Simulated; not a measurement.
# BaTiO3 (P4mm) under uniaxial strain along c, part 2 of 3

Aim: how do the optical modes of BaTiO3 (P4mm) shift and split under this strain?

DFT LDA, scalar-relativistic, plane waves, PAW; PAW set soft_1.

So far. Step 4 (Tight relaxation): The largest force component left is 0.57 meV/Å and the pressure is 0.000 GPa, within the tolerances set. The cell now holds 12.26 Å³/atom.

The database entry behind the starting cell differs from later determinations by our own check (c/a about 0.6 % short), so it need not match the best structure at ambient conditions.

## (5) Zone-centre response at rest

The modes at rest are the reference of the series, and the response to a field gives the dielectric tensor and the Born charges.

input.yaml

```yaml
crystal:
  lattice:
    - [3.9269707458, 0.0, 0.0]
    - [0.0, 3.9269707458, 0.0]
    - [0.0, 0.0, 3.9745617784]
  atoms:
    - { symbol: O, position: [0.5, 0.5, 0.0221038363] }
    - { symbol: O, position: [0.5, 0.0, 0.5154553462] }
    - { symbol: O, position: [0.0, 0.5, 0.5154553462] }
    - { symbol: Ti, position: [0.5, 0.5, 0.4888978265] }
    - { symbol: Ba, position: [0.0, 0.0, 0.0010876448] }
kpoints:
  mp_grid: { grid: [8, 8, 8] }
hamiltonian:
  xc: lda
  pseudopotentials: { kind: paw, paw: { folder: soft_1 }, xc_functional: pbe }
scf:
  occupations: { method: fixed }
output:
  eigenvalues: true
phonons:
  method: dfpt
  dielectric: true
  rigid_motions: translations
```

Command:

```bash
> dft run input.yaml --threads 8 --pin off --max-ram 20480MiB --backend cpu --events-out ev --progress --plain --runs-dir out
```

Numbers of over 12 decimals in the logs are rounded to 6 here.

Log:

```text
[...]
Crystal: 5 atoms, lattice volume = 61.292 Å³
Basis set: ecut = 420 eV, 1213 PW (Γ), exchange–correlation on 54×54×54 points (8 copies of the dense FFT grid, shifted against one another)
Bands: 25, of which v1, the nominal top of the filled ones, is band 20 counted from 1 (19 counted from 0)
Symmetry: 8 space group operations
k-points: 260 of 512 (irreducible under 1 space group operation, time reversal used)
[...]
SCF iter   1: F=—  HF=-9905.107547 eV  |F-HF|=—  |Δ(HF+E_count)|=         —  Δρ=5.43e-2  dr2=1.88e0  ethr=3.10e-3  ⟨swp⟩=4.7  Hψ=25229  notcnv=0  defer=563
[...]
SCF iter  11: F=-9904.638441 eV  HF=-9904.638441 eV  |F-HF|=1.82e-11  |Δ(HF+E_count)|=  1.82e-12  Δρ=2.06e-7  dr2=2.80e-11  ethr=1.00e-12  ⟨swp⟩=11.8  Hψ=42365  notcnv=0
SCF 1 converged in 11 iterations: F = -9904.638441 eV  dr2 = 2.80e-11
[...]
DFPT response loops at Γ: preconditioner auto → none (the input reference at scf.mixing.eps_inf says where Resta's filter doesn't serve); β = 0.50; Broyden in place of MSR1
── the response to a field inside a basis, on 8×8×8 k-points: an SCF that follows is theirs, and a resumed run solves both again ──
Bands: 21, of which v1, the nominal top of the filled ones, is band 20 counted from 1 (19 counted from 0)
k-points: 40 of 512 (time reversal used)
[...]
Eigensolver: Dense (40 Hₖ)
SCF iter   1: F=—  HF=-9904.634725 eV  |F-HF|=—  |Δ(HF+E_count)|=         —  Δρ=4.53e-4  dr2=2.37e-5  ethr=1.00e-1
[...]
SCF iter   4: F=-9904.634717 eV  HF=-9904.634717 eV  |F-HF|=4.61e-8  |Δ(HF+E_count)|=   4.73e-7  Δρ=1.44e-5  dr2=7.81e-8  ethr=5.18e-9
SCF 1 converged in 4 iterations: F = -9904.634717 eV  dr2 = 7.81e-8
[...]
SCF converged after 11 iterations
Free energy (F): -9904.638441 eV
[...]
Internal energy: -9904.638441 eV  (E = F + TS)
E sigma→0 (E₀):  -9904.638441 eV
Fermi energy:    10.597625 eV
[...]
--- Band table (eV; the first three rows and the last of 260) ---
  k-point 0: bands = [... 16 lower, 9.3141, 10.3416, 10.3589, 10.3589, 12.4497, 12.6975, 12.6975, 15.0354, ... 1 higher]
  k-point 1: bands = [... 16 lower, 9.1746, 9.9820, 10.2888, 10.2888, 12.4697, 12.9780, 12.9780, 15.0368, ... 1 higher]
  k-point 2: bands = [... 16 lower, 8.8724, 9.3117, 10.1289, 10.1289, 12.5190, 13.5876, 13.5876, 15.0388, ... 1 higher]
  k-point 259: bands = [... 16 lower, 8.2385, 10.4699, 10.4699, 10.5976, 15.0825, 15.0825, 15.1103, 17.4224, ... 1 higher]
--- Phonons (Γ-DFPT): 9 representative perturbations + reference, on 260 of 512 k-points (Σ response iterations 31) ---
  k mesh reduced under 1 symmetry operation, with k and −k counted as one. Each operation leaves every solved perturbation unchanged. A smaller set is not considered because the run solves the response to a homogeneous field
  ASR residual: 1.552e-4 → 0.000e0 eV/Å²; symmetrization residual: 1.467e-5 eV/Å²
  ASR residual per site (eV/Å²): 1.61e-5 3.29e-5 3.29e-5 1.55e-4 4.63e-5
  Γ frequencies (cm⁻¹): -94.93 -94.93 0.00 0.00 0.00 174.16 179.08 179.08 261.41 288.32 288.32 288.62 481.00 481.00 508.52
  ε∞ (high-frequency dielectric tensor):
        6.551681     0.000000    -0.000000
        0.000000     6.551681     0.000000
       -0.000000     0.000000     6.043829
  softest optical mode at Γ: -94.93 cm⁻¹; the repairs (sum rule, projections) moved no ω² at Γ by more than (2.15 cm⁻¹)²
  Born effective charges Z* (e; rows j = field, columns β = displacement):
    site 0:
        -2.09284    0.00000   -0.00000
         0.00000   -2.09284    0.00000
         0.00000    0.00000   -5.02062
    site 1:
        -2.16872    0.00000    0.00000
         0.00000   -5.66049    0.00000
        -0.00000    0.00000   -2.03466
    site 2:
        -5.66049    0.00000    0.00000
         0.00000   -2.16872    0.00000
         0.00000    0.00000   -2.03466
    site 3:
         7.14891    0.00000   -0.00000
         0.00000    7.14891    0.00000
        -0.00000    0.00000    6.26047
    site 4:
         2.77314    0.00000   -0.00000
         0.00000    2.77314    0.00000
        -0.00000    0.00000    2.82946
  Z* charge neutrality: 1.071e-3 e pre-enforcement
  solved inside a basis spanned on kpoints, on 8×8×8 k-points, its susceptibility summed on 12×12×12: ε∞ is read to err by 1.9e-2, Z* by 2.8e-2 e (field_mesh: kpoints solves on kpoints); Z* is corrected for what the basis lacks
  optical modes at Γ without the LO–TO term, one row a degenerate level:
      ω (cm⁻¹)  modes    IR ((D/Å)²/amu)
        -94.93      2           157.4663
        174.16      1             8.1846
        179.08      2             3.3210
        261.41      1            49.6964
        288.32      2             0.2150
        288.62      1             0.0000
        481.00      2             9.4506
        508.52      1            10.6421
  optical modes at Γ + LO–TO along q̂ = [1.0000, 0.0000, 0.0000]:
      ω (cm⁻¹)  modes    IR ((D/Å)²/amu)
        -94.93      1            78.7331
        174.16      1             8.1846
        176.41      1             0.0188
        179.08      1             1.6605
        261.41      1            49.6964
        288.04      1             0.0085
        288.32      1             0.1075
        288.62      1             0.0000
        454.11      1             3.8377
        481.00      1             4.7253
        508.52      1            10.6421
        685.50      1            81.3615
  optical modes at Γ + LO–TO along q̂ = [0.0000, 1.0000, 0.0000]:
      ω (cm⁻¹)  modes    IR ((D/Å)²/amu)
        -94.93      1            78.7331
        174.16      1             8.1846
[...]
454.11      1             3.8377
        481.00      1             4.7253
        508.52      1            10.6421
        685.50      1            81.3615
  optical modes at Γ + LO–TO along q̂ = [0.0000, 0.0000, 1.0000]:
      ω (cm⁻¹)  modes    IR ((D/Å)²/amu)
        -94.93      2           157.4663
        179.08      2             3.3210
        187.35      1             0.0744
        288.32      2             0.2150
        288.62      1             0.0000
        458.80      1             4.1249
        481.00      2             9.4506
        711.47      1            64.3237
```

Elapsed: 2.7 min, on 8 threads of Arm Neoverse N1, shared host; peak memory 1.9 GiB.

This step gave:

```yaml
sum_rule_residual_before_enforcement: 1.55e-4 eV/Å²
miss_of_the_charge_sum_rule: 0.001071 e
estimated_error_of_the_dielectric_tensor: 0.01883
estimated_error_of_the_born_charges: 0.02848 e
point_group: 4mm
highest_optical_mode_at_the_zone_centre_no_lo_to_term: 508.5 cm⁻¹
lowest_optical_zone_centre_mode: -94.93 cm⁻¹
mean_high_frequency_dielectric_constant: 6.382
largest_born_charge_third_of_the_trace: 6.853 e
top_of_the_zone_centre_spectrum_with_the_field: 711.5 cm⁻¹
```

Without the LO-TO term. Patterns of degenerate modes are one choice out of their space. The modes at Γ (shares of kinetic energy by element, %) (negative means imaginary):

```
mode  frequency (cm⁻¹)  symmetry  O %  Ti %  Ba %
   1             -94.9         E   55    45     0
   2             -94.9         E   55    45     0
   3               0.0  acoustic   21    21    59
   4               0.0  acoustic   21    21    59
   5               0.0  acoustic   21    21    59
   6             174.2        A1   41    18    40
   7             179.1         E   26    33    41
   8             179.1         E   26    33    41
   9             261.4        A1   38    61     1
  10             288.3         E  100     0     0
  11             288.3         E  100     0     0
  12             288.6        B1  100     0     0
  13             481.0         E   99     1     0
  14             481.0         E   99     1     0
  15             508.5        A1  100     0     0
```

Displacements in mode 1 (-94.9 cm⁻¹), the largest set to 1:
```
O1  -0.60  0.03  0.00
O2  -0.71  0.05  0.00
O3  -1.00  0.03  0.00
Ti4  0.72 -0.03  0.00
Ba5  0.02  0.00  0.00
```

Displacements in mode 9 (261.4 cm⁻¹), the largest set to 1:
```
O1   0.00  0.00 -0.72
O2   0.00  0.00 -0.82
O3   0.00  0.00 -0.82
Ti4  0.00  0.00  1.00
Ba5  0.00  0.00 -0.07
```

Optical modes at the zone centre, without and with the macroscopic field of the longitudinal modes; each column is sorted by frequency, so a row need not hold one and the same mode. Modes with and without the field, by row:

| rank among optical modes | no field (cm⁻¹) | q along (1, 0, 0) (cm⁻¹) | q along (0, 0, 1) (cm⁻¹) |
| --- | --- | --- | --- |
| 1 | -94.9 | -94.9 | -94.9 |
| 2 | -94.9 | 174.2 | -94.9 |
| 3 | 174.2 | 176.4 | 179.1 |
| 4 | 179.1 | 179.1 | 179.1 |
| 5 | 179.1 | 261.4 | 187.3 |
| 6 | 261.4 | 288 | 288.3 |
| 7 | 288.3 | 288.3 | 288.3 |
| 8 | 288.3 | 288.6 | 288.6 |
| 9 | 288.6 | 454.1 | 458.8 |
| 10 | 481 | 481 | 481 |
| 11 | 481 | 508.5 | 481 |
| 12 | 508.5 | 685.5 | 711.5 |

Born charge (rows field, columns displacement) (e), principal values of the symmetric part by kind of site:

| atom | atoms with these values | low | middle | high | mean |
| --- | --- | --- | --- | --- | --- |
| O1 | 1 | -5.02 | -2.09 | -2.09 | -3.07 |
| O2 | 2 | -5.66 | -2.17 | -2.03 | -3.29 |
| Ti4 | 1 | 6.26 | 7.15 | 7.15 | 6.85 |
| Ba5 | 1 | 2.77 | 2.77 | 2.83 | 2.79 |

In full for O2:

```
-2.17  0.00  0.00
 0.00 -5.66  0.00
 0.00  0.00 -2.03
```

High-frequency dielectric tensor:

```
6.55 0.00 0.00
0.00 6.55 0.00
0.00 0.00 6.04
```

Transverse modes; imaginary modes are left out. Lines of the infrared spectrum (strongest = 100):

| position (cm⁻¹) | relative intensity |
| --- | --- |
| 174 | 16 |
| 179 | 6.7 |
| 261 | 100 |
| 288 | 0.4 |
| 289 | 0.0 |
| 481 | 19 |
| 508 | 21 |

Before it was imposed, the acoustic sum rule was missed by 1.6e-4 eV/Å² and the charge sum rule by 0.0011 e. Small misses are needed for a sound result but don't prove that mesh and cutoff are converged. The lowest optical mode is imaginary, 94.9i cm⁻¹, so the energy falls along it.

## (6) A member of the series: uniaxial strain of +4 % along c

The cell takes a uniaxial strain of +4 % along c. The strained length and the angles are held, while the rest of the cell and the atoms relax.

input.yaml, the sections that differ from step 5:

```yaml
crystal:
  lattice:
    - [3.9017622849, 0.0, 0.0]
    - [0.0, 3.9017622849, 0.0]
    - [0.0, 0.0, 4.1335442496]
  atoms:
    - { symbol: O, position: [0.5, 0.5, 0.0327417217] }
    - { symbol: O, position: [0.5, 0.0, 0.5191416071] }
    - { symbol: O, position: [0.0, 0.5, 0.5191416071] }
    - { symbol: Ti, position: [0.5, 0.5, 0.4779060608] }
    - { symbol: Ba, position: [0.0, 0.0, -0.0059309965] }
output:
  forces: true
  stress: true
  eigenvalues: true
relax:
  adjacent_minimum: "off"
  f_tol: 0.001
  max_steps: 60
  cell: { stress_tol: 0.01, fix: [c, angles] }
# kpoints, hamiltonian, scf: as in step 5
# phonons: removed
```

Log:

```text
[...]
Crystal: 5 atoms, lattice volume = 62.928 Å³
Basis set: ecut = 420 eV, 1261 PW (Γ)
Bands: 25, of which v1, the nominal top of the filled ones, is band 20 counted from 1 (19 counted from 0)
Symmetry: 8 space group operations
[...]
k-points: 75 of 512 (time reversal used)
[...]
--- Relaxed structure (8 steps of the walk, 7 accepted, 2 SCFs on fresh bases) ---
[...]
cell:  # Å, volume = 62.6729 Å³
    - [3.893844, 0.0, 0]
    - [0.0, 3.893844, 0.0]
    - [0, 0.0, 4.1335442496]
  atoms:
    - { symbol: O, position: [0.5, 0.5, 0.035995] }
    - { symbol: O, position: [0.5, 0.0, 0.520215] }
    - { symbol: O, position: [0, 0.5, 0.520215] }
    - { symbol: Ti, position: [0.5, 0.5, 0.475036] }
    - { symbol: Ba, position: [0, 0.0, -0.00846046] }
[key lines of the parts left out:]
SCF converged after 6 iterations
Free energy (F): -9904.606153 eV
Fermi energy:    10.433098 eV
P = ⅓ Tr σ = -1.2477 GPa (-12.477 kbar)
```

The job ended after 36 s (8 threads; peak memory 0.56 GiB; 4.4 min of CPU time).

Relaxation path:

```csv
step,energy less that of the first step (eV),largest force component (eV/Å),pressure (GPa),volume (Å³)
1,0.0000,0.2467,-2.66,62.93
2,-0.0028,0.2327,-1.73,62.68
3,-0.0044,0.1215,-1.14,62.54
4,-0.0050,0.0410,-1.05,62.59
5,-0.0048,0.0753,-1.06,62.63
6,-0.0049,0.0037,-1.23,62.68
7,-0.0049,0.0000,-1.25,62.68
8*,-0.0042,0.0001,-1.27,62.68
9,-0.0043,0.0004,-1.25,62.67
10*,-0.0042,0.0004,-1.25,62.67
```

Relaxation steps marked * repeat the geometry before them on a plane-wave basis chosen anew for their cell, so energy and pressure can jump there. Relaxation step 5 was tried and not accepted.

Forces are held to the 8 operations that the run works with; a distortion that breaks them can't arise in this run.

```csv
"conventional cell, symmetrised",before,after,change
a (Å),3.902,3.894,-0.2 %
b (Å),3.902,3.894,-0.2 %
c (Å),4.134,4.134,+0.0 %
volume (Å³/atom),12.59,12.53,-0.4 %
```

The atoms that moved most (Å, as changes of fractional coordinates times the final cell):

```
atom     dx     dy      dz  length
  O1  0.000  0.000   0.013   0.013
 Ti4  0.000  0.000  -0.012   0.012
 Ba5  0.000  0.000  -0.010   0.010
```

Numbers from this step:

```yaml
pressure: -1.248 GPa
gap_on_the_k_mesh: 1.855 eV
volume_per_atom: 12.53 Å³
```

The largest force component left is 0.41 meV/Å.

## (7) Zone-centre modes of the member: uniaxial strain of +4 % along c

The zone-centre modes follow for uniaxial strain of +4 % along c, with the response to a field.

input.yaml, the sections that differ from step 6:

```yaml
crystal:
  lattice:
    - [3.893843852, 0.0, 0.0]
    - [0.0, 3.893843852, 0.0]
    - [0.0, 0.0, 4.1335442496]
  atoms:
    - { symbol: O, position: [0.5, 0.5, 0.0359953775] }
    - { symbol: O, position: [0.5, 0.0, 0.5202147601] }
    - { symbol: O, position: [0.0, 0.5, 0.5202147601] }
    - { symbol: Ti, position: [0.5, 0.5, 0.4750355616] }
    - { symbol: Ba, position: [0.0, 0.0, -0.008460459] }
output:
  eigenvalues: true
phonons:
  method: dfpt
  dielectric: true
  rigid_motions: translations
# kpoints, hamiltonian, scf: as in step 6
# relax: removed
```

Log:

```text
[...]
Crystal: 5 atoms, lattice volume = 62.673 Å³
Basis set: ecut = 420 eV, 1261 PW (Γ), exchange–correlation on 54×54×60 points (8 copies of the dense FFT grid, shifted against one another)
Bands: 25, of which v1, the nominal top of the filled ones, is band 20 counted from 1 (19 counted from 0)
Symmetry: 8 space group operations
k-points: 260 of 512 (irreducible under 1 space group operation, time reversal used)
[...]
SCF iter   1: F=—  HF=-9905.073428 eV  |F-HF|=—  |Δ(HF+E_count)|=         —  Δρ=5.40e-2  dr2=1.82e0  ethr=3.10e-3  ⟨swp⟩=4.9  Hψ=25390  notcnv=0  defer=530
[...]
SCF iter  12: F=-9904.606153 eV  HF=-9904.606153 eV  |F-HF|=0.00e0  |Δ(HF+E_count)|=  2.91e-11  Δρ=7.22e-8  dr2=2.26e-12  ethr=1.00e-12  ⟨swp⟩=11.5  Hψ=38904  notcnv=0
SCF 1 converged in 12 iterations: F = -9904.606153 eV  dr2 = 2.26e-12
[...]
Bands: 21, of which v1, the nominal top of the filled ones, is band 20 counted from 1 (19 counted from 0)
k-points: 40 of 512 (time reversal used)
[...]
Eigensolver: Dense (40 Hₖ)
SCF iter   1: F=—  HF=-9904.601918 eV  |F-HF|=—  |Δ(HF+E_count)|=         —  Δρ=4.44e-4  dr2=2.30e-5  ethr=1.00e-1
[...]
SCF iter   4: F=-9904.601910 eV  HF=-9904.601910 eV  |F-HF|=4.54e-8  |Δ(HF+E_count)|=   4.69e-7  Δρ=1.45e-5  dr2=7.82e-8  ethr=5.20e-9
SCF 1 converged in 4 iterations: F = -9904.601910 eV  dr2 = 7.82e-8
[...]
SCF converged after 12 iterations
Free energy (F): -9904.606153 eV
[...]
Internal energy: -9904.606153 eV  (E = F + TS)
E sigma→0 (E₀):  -9904.606153 eV
Fermi energy:    10.433098 eV
[...]
--- Band table (eV; the first three rows and the last of 260) ---
  k-point 0: bands = [... 16 lower, 8.9344, 9.6552, 9.9079, 9.9079, 12.2878, 12.8705, 12.8705, 14.9272, ... 1 higher]
  k-point 1: bands = [... 16 lower, 8.8201, 9.3981, 9.8861, 9.8861, 12.3031, 13.0486, 13.0486, 14.9559, ... 1 higher]
  k-point 2: bands = [... 16 lower, 8.5690, 8.8807, 9.8222, 9.8222, 12.3409, 13.4658, 13.4658, 14.9581, ... 1 higher]
  k-point 259: bands = [... 16 lower, 7.9541, 9.9801, 9.9801, 10.4331, 14.7110, 14.7110, 14.8864, 16.8062, ... 1 higher]
[...]
ASR residual: 6.394e-5 → 0.000e0 eV/Å²; symmetrization residual: 1.197e-5 eV/Å²
  ASR residual per site (eV/Å²): 5.08e-5 6.39e-5 6.39e-5 1.52e-5 9.54e-6
[...]
ε∞ (high-frequency dielectric tensor):
        6.295730     0.000000    -0.000000
        0.000000     6.295730     0.000000
       -0.000000     0.000000     5.366784
  ε⁰ (static dielectric tensor: ions relaxed, cell fixed):
      178.260236     0.000000     0.000000
        0.000000   178.260236    -0.000000
        0.000000    -0.000000    22.063476
  ε⁰ − ε∞ (ionic part):
      171.964506     0.000000     0.000000
        0.000000   171.964506    -0.000000
        0.000000    -0.000000    16.696692
[...]
Born effective charges Z* (e; rows j = field, columns β = displacement):
    site 0:
        -2.00748    0.00000   -0.00000
         0.00000   -2.00748    0.00000
        -0.00000    0.00000   -4.15200
    site 1:
        -2.12437    0.00000    0.00000
         0.00000   -5.57181    0.00000
        -0.00000    0.00000   -1.90098
    site 2:
        -5.57181    0.00000    0.00000
         0.00000   -2.12437    0.00000
         0.00000    0.00000   -1.90098
    site 3:
         6.95244    0.00000   -0.00000
         0.00000    6.95244    0.00000
        -0.00000    0.00000    5.05843
    site 4:
         2.75122    0.00000   -0.00000
         0.00000    2.75122    0.00000
         0.00000    0.00000    2.89552
  Z* charge neutrality: 1.804e-3 e pre-enforcement
[...]
optical modes at Γ without the LO–TO term, one row a degenerate level:
      ω (cm⁻¹)  modes    IR ((D/Å)²/amu)
        119.36      2           141.9030
        160.78      1             6.1817
        173.54      2             0.6381
        275.33      1             0.0000
        299.76      2             5.2247
        358.03      1            24.6991
        485.24      2            15.5443
        555.41      1            18.1415
  optical modes at Γ + LO–TO along q̂ = [1.0000, 0.0000, 0.0000]:
      ω (cm⁻¹)  modes    IR ((D/Å)²/amu)
        119.36      1            70.9515
        160.78      1             6.1817
        173.32      1             0.0006
        173.54      1             0.3191
        275.33      1             0.0000
        293.91      1             0.1484
        299.76      1             2.6123
        358.03      1            24.6991
[...]
optical modes at Γ + LO–TO along q̂ = [0.0000, 1.0000, 0.0000]:
      ω (cm⁻¹)  modes    IR ((D/Å)²/amu)
[...]
447.65      1             3.9822
        485.24      1             7.7722
        555.41      1            18.1415
        703.02      1            77.5239
  optical modes at Γ + LO–TO along q̂ = [0.0000, 0.0000, 1.0000]:
      ω (cm⁻¹)  modes    IR ((D/Å)²/amu)
        119.36      2           141.9030
        173.54      2             0.6381
        195.52      1             0.5698
        275.33      1             0.0000
        299.76      2             5.2247
        457.04      1             4.2832
        485.24      2            15.5443
        725.44      1            44.1693
```

It took 2.7 min on 8 threads; peak memory 2 GiB; 20 min of CPU time.

This step gave:

* sum-rule residual before enforcement: 6.39e-5 eV/Å²
* miss of the charge sum rule: 0.001804 e
* estimated error of the dielectric tensor: 0.01748
* estimated error of the Born charges: 0.02531 e
* highest optical mode at the zone centre (no LO-TO term): 555.4 cm⁻¹
* lowest optical zone-centre mode: 119.4 cm⁻¹
* mean high-frequency dielectric constant: 5.986
* largest Born charge (third of the trace): 6.321 e
* mean static dielectric constant: 126.2
* top of the zone-centre spectrum with the field: 725.4 cm⁻¹

Without the LO-TO term. Patterns of degenerate modes are one choice out of their space. The modes at Γ (shares of kinetic energy by element, %):

```csv
mode,frequency (cm⁻¹),symmetry,O %,Ti %,Ba %
1,0.0,acoustic,21,21,59
2,0.0,acoustic,21,21,59
3,0.0,acoustic,21,21,59
4,119.4,E,62,38,1
5,119.4,E,62,38,1
6,160.8,A1,39,21,40
7,173.5,E,20,40,40
8,173.5,E,20,40,40
9,275.3,B1,100,0,0
10,299.8,E,98,1,0
11,299.8,E,98,1,0
12,358.0,A1,46,53,1
13,485.2,E,100,0,0
14,485.2,E,100,0,0
15,555.4,A1,94,6,0
```

Displacements in mode 5 (119.4 cm⁻¹), the largest set to 1:
```
O1  -0.43  0.00  0.00
O2  -1.00  0.01  0.00
O3  -0.92  0.01  0.00
Ti4  0.65  0.00  0.00
Ba5  0.05  0.00  0.00
```

Displacements in mode 15 (555.4 cm⁻¹), the largest set to 1:
```
O1   0.00  0.00  1.00
O2   0.00  0.00 -0.27
O3   0.00  0.00 -0.27
Ti4  0.00  0.00 -0.15
Ba5  0.00  0.00  0.00
```

Transverse modes. Infrared lines, with heights relative to the strongest:

```csv
position (cm⁻¹),label,relative intensity
119,E,100
161,A1,4.4
174,E,0.4
275,B1,0.0
300,E,3.7
358,A1,17
485,E,11
555,A1,13
```

Without the LO-TO term the lowest optical mode is real, 119 cm⁻¹, and the highest lies at 555.4 cm⁻¹.

For the mean high-frequency dielectric constant, step 5 gave 6.38; this run, with strain 4 %, gives 5.99 (-6 %).

(Part 2 of 3 ends here.)

[Logs are printed without paths, hosts, clocks, repeated set-up lines and the standing remarks that a program may print on its own settings, such as how far it seeks lower states.]

[Hosts, paths, dates, database ids (printed as entryN), source tags and the programs' standing remarks are cut or masked in the printed files.]
